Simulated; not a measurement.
# The 1T-SiSe2 bilayer (AA) between two gates, part 4 of 4

Aim: charge, voltage and capacitance of the 1T-SiSe2 bilayer (AA) in a field-effect set-up.

Plane-wave DFT, LDA, built-in PAW.

So far. Step 9 (Gated layer, added electrons -10×10¹³ per cm²): Against the uncharged case this takes -3.82 V.

## Step 12: Relaxing the charged layer, added electrons 10×10¹³ per cm²

The input, input.yaml:

```yaml
crystal:
  lattice:
    - [3.4423157592, 0.0, 0.0]
    - [-1.7211578796, 2.9811328953, 0.0]
    - [0.0, 0.0, 45.5237669331]
  atoms:
    - { symbol: Se, position: [0.6666666667, 0.3333333333, 0.4030861512] }
    - { symbol: Si, position: [0.0, 0.0, 0.4343430654] }
    - { symbol: Se, position: [0.3333333333, 0.6666666667, 0.4656473765] }
    - { symbol: Se, position: [0.6666666667, 0.3333333333, 0.5343526235] }
    - { symbol: Si, position: [0.0, 0.0, 0.5656569346] }
    - { symbol: Se, position: [0.3333333333, 0.6666666667, 0.5969138488] }
  periodic: [true, true, false]
  symmetry: { detect: true }
total_charge: -0.10262
kpoints:
  mp_grid: { grid: [18, 18, 1] }
hamiltonian:
  xc: lda
scf:
  occupations: { method: fermi_dirac, width: 0.05 }
  convergence: { dr2_threshold: 1.0e-09 }
relax:
  f_tol: 0.003
  max_steps: 50
  constraints: [{ site: 3, fix: z }]
external_charges:
  - { charge: 0, barrier: 10, axis: 3, height: 30.674, sigma: 0.25 }
  - { charge: 0.05131, axis: 3, height: 32.174, sigma: 0.5 }
  - { charge: 0, barrier: 10, axis: 3, height: 14.85, sigma: 0.25 }
  - { charge: 0.05131, axis: 3, height: 13.35, sigma: 0.5 }
output:
  write_potential: true
  write_density: true
  volumetric_format: npy
```

On the command line:

```console
$ dft run input.yaml --threads 4 --pin off --max-ram 12288MiB --backend cpu --events-out ev --progress --plain --runs-dir out
```

Numbers of over 12 decimals in the logs are rounded to 6 here.

Output:

```text
[...]
Crystal: 6 atoms, lattice volume = 467.165 Å³
Basis set: ecut = 420 eV, 9057 PW (Γ)
Bands: 44, of which v1, the nominal top of the filled ones, is band 36 counted from 1 (35 counted from 0)
Symmetry: 6 space group operations
k-points: 37 of 324 (time reversal used)
[...]
SCF iter  10: F=-22752.831803 eV  HF=-22752.831803 eV  |F-HF|=1.16e-10  |Δ(HF+E_count)|=   4.02e-9  Δρ=1.97e-7  dr2=1.69e-10  ethr=1.39e-12  ⟨swp⟩=13.8  Hψ=13350  notcnv=0
SCF 1 converged in 10 iterations: F = -22752.831803 eV  dr2 = 1.69e-10
[...]
relax step   1: F+E_penalty+E_count = -22752.83180342 eV  Δ(F+E_penalty+E_count) = +0.000e0 eV  max|allowed force component| = 1.035e-1 eV/Å  Δτ_max = 0.0000 Å  (10 SCF iters, accepted)
[...]
SCF iter   9: F=-22752.832935 eV  HF=-22752.832935 eV  |F-HF|=2.07e-10  |Δ(HF+E_count)|=   1.38e-9  Δρ=1.83e-7  dr2=2.27e-10  ethr=1.39e-12  ⟨swp⟩=13.9  Hψ=13784  notcnv=0
SCF 2 converged in 9 iterations: F = -22752.832935 eV  dr2 = 2.27e-10
[...]
relax step   2: F+E_penalty+E_count = -22752.83293505 eV  Δ(F+E_penalty+E_count) = -1.132e-3 eV  max|allowed force component| = 2.161e-2 eV/Å  Δτ_max = 0.0708 Å  (9 SCF iters, accepted)
SCF iter   1: F=—  HF=-22752.833086 eV  |F-HF|=—  |Δ(HF+E_count)|=         —  Δρ=3.08e-4  dr2=2.90e-4  ethr=4.66e-6  ⟨swp⟩=3.6  Hψ=3493  notcnv=0  defer=92
[...]
SCF iter   9: F=-22752.832974 eV  HF=-22752.832974 eV  |F-HF|=4.37e-11  |Δ(HF+E_count)|=  1.89e-10  Δρ=1.13e-7  dr2=7.82e-11  ethr=1.39e-12  ⟨swp⟩=10.7  Hψ=10436  notcnv=0
SCF 3 converged in 9 iterations: F = -22752.832974 eV  dr2 = 7.82e-11
relax step   3: F+E_penalty+E_count = -22752.83297448 eV  Δ(F+E_penalty+E_count) = -3.943e-5 eV  max|allowed force component| = 2.165e-3 eV/Å  Δτ_max = 0.0120 Å  (9 SCF iters, accepted)
[...]
SCF converged after 9 iterations
Free energy (F): -22752.832974 eV
[...]
Internal energy: -22752.827472 eV  (E = F + TS)
E sigma→0 (E₀):  -22752.830223 eV
Entropy (-TS):   -0.005503 eV (-0.917 meV/atom)
Fermi energy:    -1.781484 eV
[...]
--- Forces (eV/Å), atoms and charges each counted from 1 ---
  atom   1  Se    -0.00000000    -0.00000000     0.00216535
  atom   2  Si     0.00000000     0.00000000    -0.00081969
  atom   3  Se     0.00000000     0.00000000    -0.00137797
  atom   4  Se    -0.00000000    -0.00000000    -0.00056030
  atom   5  Si    -0.00000000    -0.00000000     0.00015818
  atom   6  Se     0.00000000     0.00000000     0.00080208
  external charge   1     0.00000000     0.00000000     0.01173115
  external charge   2     0.00000000     0.00000000    -0.02320809
  external charge   3     0.00000000     0.00000000    -0.01366460
  external charge   4     0.00000000     0.00000000     0.02320759
  max |Σ_I F_I| component, the external charges' with the atoms': 1.57e-3 eV/Å
--- Band table (eV; the first three rows and the last of 37) ---
  k-point 0: bands = [... 32 lower, -2.6806, -2.6806, -2.6367, -2.6367, -0.1254, 0.4178, 1.2455, 1.2864, ... 4 higher]
  k-point 1: bands = [... 32 lower, -2.7825, -2.7417, -2.4740, -2.4298, 0.2159, 0.6629, 1.5119, 1.5612, ... 4 higher]
  k-point 2: bands = [... 32 lower, -3.3474, -3.1278, -2.3556, -2.2922, 0.7132, 0.8136, 1.4986, 1.7706, ... 4 higher]
  k-point 36: bands = [... 32 lower, -4.0343, -4.0342, -3.4866, -3.4865, -0.7197, -0.0953, 2.6159, 2.6159, ... 4 higher]
--- Relaxed structure (3 steps of the walk, 3 accepted, 0 SCFs on fresh bases) ---
  F+E_penalty+E_count = -22752.83297448 eV   max|allowed force component| = 2.165e-3 eV/Å
  cell:  # Å, volume = 467.1649 Å³
    - [3.442316, 0.0, 0.0]
    - [-1.721158, 2.981133, 0.0]
    - [0.0, 0.0, 45.5237669331]
  atoms:
    - { symbol: Se, position: [0.666667, 0.333333, 0.401824] }
    - { symbol: Si, position: [-7.50548944267568e-19, 0, 0.433184] }
    - { symbol: Se, position: [0.333333, 0.666667, 0.464354] }
    - { symbol: Se, position: [0.666667, 0.333333, 0.534353] }
    - { symbol: Si, position: [7.513801098559973e-19, 0, 0.565521] }
    - { symbol: Se, position: [0.333333, 0.666667, 0.596877] }
```

Elapsed: 69 s, on 4 threads of Arm Neoverse V1, shared host; peak memory 1 GiB; 4.5 min of CPU time.

Step by step:

```
step  energy less that of the first step (eV)  largest force component (eV/Å)
   1                                   0.0000                          0.1035
   2                                  -0.0011                          0.0216
   3                                  -0.0012                          0.0022
```

The run keeps the 6 symmetry operations that it works with, so distortions that break them were not tested.

The atoms that moved most (Å):

| atom | dx | dy | dz | length |
| --- | --- | --- | --- | --- |
| Se3 | 0.000 | 0.000 | -0.059 | 0.059 |
| Se1 | 0.000 | 0.000 | -0.057 | 0.057 |
| Si2 | 0.000 | 0.000 | -0.053 | 0.053 |
| Si5 | 0.000 | 0.000 | -0.006 | 0.006 |

The relaxed structure:

```xyz
6
Lattice="3.4423 0.0000 0.0000 -1.7212 2.9811 0.0000 0.0000 0.0000 45.5238" Properties=species:S:1:pos:R:3
Se    1.7212    0.9937   18.2926
Si    0.0000    0.0000   19.7202
Se    0.0000    1.9874   21.1391
Se    1.7212    0.9937   24.3257
Si    0.0000    0.0000   25.7446
Se    0.0000    1.9874   27.1721
```

Numbers from this step:

| Quantity | Value |
| --- | --- |
| energy at zero smearing | -22752.8302 eV |
| potential beyond the upper barrier and gate, less the barrier, from the Fermi level | 1.759 eV |

The relaxation took 3 steps and lowered the energy by 0.0012 eV; the largest force on the free atoms ends at 0.0022 eV/Å.

## Step 13: A changed input: scf.n_extra_bands = 1

A run with a changed input: it repeats the earlier run at 1 × 10¹³ added electrons per cm² with scf.n_extra_bands to 1.

input.yaml, the sections that differ from step 12:

```yaml
total_charge: -0.010262
kpoints:
  mp_grid: { grid: [36, 36, 1] }
scf:
  occupations: { method: fermi_dirac, width: 0.05 }
  convergence: { dr2_threshold: 1.0e-10 }
  n_extra_bands: 1
output:
  forces: true
  eigenvalues: true
  write_potential: true
  write_density: true
  volumetric_format: npy
external_charges:
  - { charge: 0, barrier: 10, axis: 3, height: 30.674, sigma: 0.25 }
  - { charge: 0.005131, axis: 3, height: 32.174, sigma: 0.5 }
  - { charge: 0, barrier: 10, axis: 3, height: 14.85, sigma: 0.25 }
  - { charge: 0.005131, axis: 3, height: 13.35, sigma: 0.5 }
# crystal, hamiltonian: as in step 12
# relax: removed
```

Output:

```text
[...]
Crystal: 6 atoms, lattice volume = 467.165 Å³
Basis set: ecut = 420 eV, 9057 PW (Γ)
Bands: 38, of which v1, the nominal top of the filled ones, is band 36 counted from 1 (35 counted from 0)
Symmetry: 6 space group operations
k-points: 127 of 1296 (time reversal used)
[...]
SCF iter  14: F=-22752.506401 eV  HF=-22752.506401 eV  |F-HF|=2.33e-10  |Δ(HF+E_count)|=  4.55e-10  Δρ=2.00e-8  dr2=3.97e-12  ethr=1.00e-12  ⟨swp⟩=13.8  Hψ=39217  notcnv=0
SCF 1 converged in 14 iterations: F = -22752.506401 eV  dr2 = 3.97e-12
[...]
SCF converged after 14 iterations
Free energy (F): -22752.506401 eV
[...]
Internal energy: -22752.504809 eV  (E = F + TS)
E sigma→0 (E₀):  -22752.505605 eV
Entropy (-TS):   -0.001592 eV (-0.265 meV/atom)
Fermi energy:    -5.069957 eV
[...]
--- Forces (eV/Å), atoms and charges each counted from 1 ---
  atom   1  Se    -0.00000000    -0.00000000     0.00244287
  atom   2  Si     0.00000000     0.00000000     0.01079872
  atom   3  Se     0.00000000     0.00000000    -0.00808669
  atom   4  Se    -0.00000000    -0.00000000     0.00808683
  atom   5  Si    -0.00000000    -0.00000000    -0.01079788
  atom   6  Se     0.00000000     0.00000000    -0.00243882
  external charge   1     0.00000000     0.00000000     0.00721298
  external charge   2     0.00000000     0.00000000    -0.00023195
  external charge   3     0.00000000     0.00000000    -0.00721796
  external charge   4     0.00000000     0.00000000     0.00023195
  max |Σ_I F_I| component, the external charges' with the atoms': 4.65e-8 eV/Å
--- Band table (eV; the first three rows and the last of 127) ---
  k-point 0: bands = [... 32 lower, -5.7645, -5.7645, -5.7132, -5.7132, -3.1409, -2.6074]
  k-point 1: bands = [... 32 lower, -5.7517, -5.7061, -5.6708, -5.6238, -3.0432, -2.5358]
  k-point 2: bands = [... 32 lower, -5.8603, -5.8188, -5.5581, -5.5074, -2.7981, -2.3695]
  k-point 126: bands = [... 32 lower, -7.1119, -7.1119, -6.5128, -6.5128, -3.8085, -3.1225]
```

Elapsed: 1.8 min, on 4 threads; peak memory 1.8 GiB.

Numbers from this step:

* energy at zero smearing: -22752.5056 eV
* potential beyond the upper barrier and gate, less the barrier, from the Fermi level: 5.070 eV

```csv
quantity,this run,earlier run,difference
"potential beyond the upper barrier and gate, less the barrier, from the Fermi level (eV)",5.070,5.070,0
```

Nothing in the table moves by 0.01 in its unit. The run took 14 SCF cycles against 13.

## Step 14: The same run with other settings: scf.mixing.preconditioner = "none"

Another changed input: it repeats the earlier run at 1 × 10¹³ added electrons per cm² with scf.mixing.preconditioner to none.

input.yaml: that of step 13 with these lines changed.

```diff
@@ -22,3 +22,3 @@
   convergence: { dr2_threshold: 1.0e-10 }
-  n_extra_bands: 1
+  mixing: { preconditioner: none }
 output:
```

Output:

```text
[...]
Crystal: 6 atoms, lattice volume = 467.165 Å³
Basis set: ecut = 420 eV, 9057 PW (Γ)
Bands: 44, of which v1, the nominal top of the filled ones, is band 36 counted from 1 (35 counted from 0)
Symmetry: 6 space group operations
k-points: 127 of 1296 (time reversal used)
[...]
SCF iter  16: F=-22752.506401 eV  HF=-22752.506401 eV  |F-HF|=5.82e-11  |Δ(HF+E_count)|=  5.09e-11  Δρ=6.10e-8  dr2=5.29e-11  ethr=1.00e-12  ⟨swp⟩=23.0  Hψ=45755  notcnv=0
SCF 1 converged in 16 iterations: F = -22752.506401 eV  dr2 = 5.29e-11
[...]
SCF converged after 16 iterations
Free energy (F): -22752.506401 eV
[...]
Internal energy: -22752.504809 eV  (E = F + TS)
E sigma→0 (E₀):  -22752.505605 eV
Entropy (-TS):   -0.001592 eV (-0.265 meV/atom)
Fermi energy:    -5.069962 eV
[...]
--- Forces (eV/Å), atoms and charges each counted from 1 ---
  atom   1  Se    -0.00000000    -0.00000000     0.00244060
  atom   2  Si     0.00000000     0.00000000     0.01080168
  atom   3  Se     0.00000000     0.00000000    -0.00808885
  atom   4  Se    -0.00000000    -0.00000000     0.00808488
  atom   5  Si    -0.00000000    -0.00000000    -0.01079529
  atom   6  Se     0.00000000     0.00000000    -0.00244096
  external charge   1     0.00000000     0.00000000     0.00721297
  external charge   2     0.00000000     0.00000000    -0.00023195
  external charge   3     0.00000000     0.00000000    -0.00721795
  external charge   4     0.00000000     0.00000000     0.00023195
  max |Σ_I F_I| component, the external charges' with the atoms': 2.93e-6 eV/Å
--- Band table (eV; the first three rows and the last of 127) ---
  k-point 0: bands = [... 32 lower, -5.7645, -5.7645, -5.7132, -5.7132, -3.1409, -2.6074, -1.8311, -1.7892, ... 4 higher]
  k-point 1: bands = [... 32 lower, -5.7517, -5.7061, -5.6708, -5.6238, -3.0432, -2.5358, -1.7481, -1.7100, ... 4 higher]
  k-point 2: bands = [... 32 lower, -5.8603, -5.8188, -5.5581, -5.5074, -2.7981, -2.3695, -1.5636, -1.5109, ... 4 higher]
  k-point 126: bands = [... 32 lower, -7.1119, -7.1119, -6.5128, -6.5128, -3.8085, -3.1226, -0.4145, -0.4145, ... 4 higher]
```

Wall time 2.1 min (4 threads); peak memory 1.9 GiB; 8.3 min of CPU time.

Numbers from this step:

```yaml
potential_beyond_the_upper_barrier_and_gate_less_the_barrier_from_the_fermi_level: 5.07 eV
```

```csv
quantity,this run,earlier run,difference
"potential beyond the upper barrier and gate, less the barrier, from the Fermi level (eV)",5.07,5.070,7.3e-5
```

Nothing in the table moves by 0.01 in its unit. The run took 16 SCF cycles against 13.

## Step 15: Results

- gap with uncharged gates: 0.305 eV
- gate voltage at 10×10¹³ holes per cm²: -3.82 V
- gate voltage at 10×10¹³ electrons per cm²: +3.77 V
- total capacitance near 6.5×10¹³ holes per cm²: 4.32 µF/cm²

**Reading.** Putting 10×10¹³ holes per cm² on the layer takes -3.82 V on the gates; how far the Fermi level moves against the bands is taken for single layers without spin and with an even electron count alone. Between the first holes and the first electrons the voltage runs over 0.91 V: the drop across the plates for that charge, plus the way of the Fermi level through the region of the 0.30 eV gap. The zero of the voltage lies where the smearing puts the uncharged Fermi level. Plates 5 Å apart on both sides would give 3.54 µF/cm² in vacuum; the computed total runs from 3.5 to 4.41 µF/cm². A value over that of the plates means that the screening charge has its centre outside the outer atoms; a low density of states works the other way. Few carriers sample few k-points, so the slopes at the lowest densities depend on the mesh and on the temperature. The gates are charged sheets behind model barriers, not atoms. Spin-orbit coupling is left out.

[Logs are printed without paths, hosts, clocks, repeated set-up lines and the standing remarks that a program may print on its own settings, such as how far it seeks lower states.]

[Hosts, paths, dates, database ids (printed as entryN), source tags and the programs' standing remarks are cut or masked in the printed files.]

[Maps of the electrostatic potential energy from the program leave out the sawtooth potential of an applied field or a dipole correction, so their vacuum need not be flat; planar profiles and work functions include it.]
